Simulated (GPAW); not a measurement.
## Mo chain with two Au atoms in line: current against bias, fitted and tested on a withheld row

System: Mo chain with two Au atoms in line, 14 Mo and 2 Au in the cell. Cell as run: a = 9.000, b = 9.000, c = 36.632 Å, angles 90.0, 90.0, 90.0°, 16 atoms. From the study “Ballistic transport through a Mo chain with two Au atoms in line, cheap and dear”.

Method: GPAW LCAO, PAW setups; Landauer transmission from Green's functions with principal layers (ASE), zero bias; GPAW LCAO, PAW setups; Landauer transmission from Green's functions with principal layers (ASE), zero bias (GPAW 26.7.0). Settings shared by all rows: DZP basis, PBE, grid spacing 0.2 Å, smearing width 0.1 eV, energies (-2, 2, 0.05) eV, broadening 0.0001 eV, 1×1×2 SCF mesh, 10 k-points along the leads, period 11.25 Å, temperature 77 K. The geometry was built from estimated bond lengths and not relaxed, so the numbers describe this model structure. The run had no spin polarisation, so a magnetic state, which chains and small molecules with open shells often have, wasn't tested. Spin-orbit coupling is left out, which matters for the heavy atoms here. The currents use the zero-bias T(E) throughout, which holds only while the bias is small against the distance to the nearest feature.

Current through one cell, from the zero-bias transmission. not self-consistent under bias; the bias window is split evenly.

Results; the value marked ? is withheld:

```tsv
bias (V)	current (μA)
0.1	6.5
0.2	13.1
0.5	32.7
1	65.5
1.5	?
2	132.5
```

**Question.** Fit the rows given and predict the current at bias = 1.5 V.

**Law.** With a transmission fixed at zero bias and a window split evenly, the current is odd in the bias: the first term is the conductance and the next ones follow the change of the transmission across the window. In symbols, I = c1 V + c3 V³ + c5 V⁵, with current in μA.

**Fit.** Least squares on 5 rows gives c1 = 65.38, c3 = 0.087476 and c5 = 0.032512.

```tsv
bias (V)	computed	fit	computed − fit
0.1	6.5	6.54	-0.04
0.2	13.1	13.08	0.02
0.5	32.7	32.70	0.00
1	65.5	65.50	0.00
2	132.5	132.50	0.00
```

In this fit the linear term is a conductance of 0.844 G₀ (G₀ = 77.48 μS).

**Prediction.** At bias = 1.5 V the law predicts 98.61 μA. The computed value is 98.6 μA, within one unit of its last digit of the prediction. The row lies between fitted rows, so this is an interpolation. The miss is of the size of the rounding of the printed values.

The run (GPAW, transmission, PBE, LCAO, Mo7Au, 16 atoms, k-mesh 1×1×2, basis dzp, transverse mesh 1×1) took 3.2 min on 1 thread of Arm Neoverse V2, shared host.

[Logs are printed without paths, hosts, clocks, repeated set-up lines and the standing remarks that a program may print on its own settings, such as how far it seeks lower states.]

[Hosts, paths, dates, database ids (printed as entryN), source tags and the programs' standing remarks are cut or masked in the printed files.]
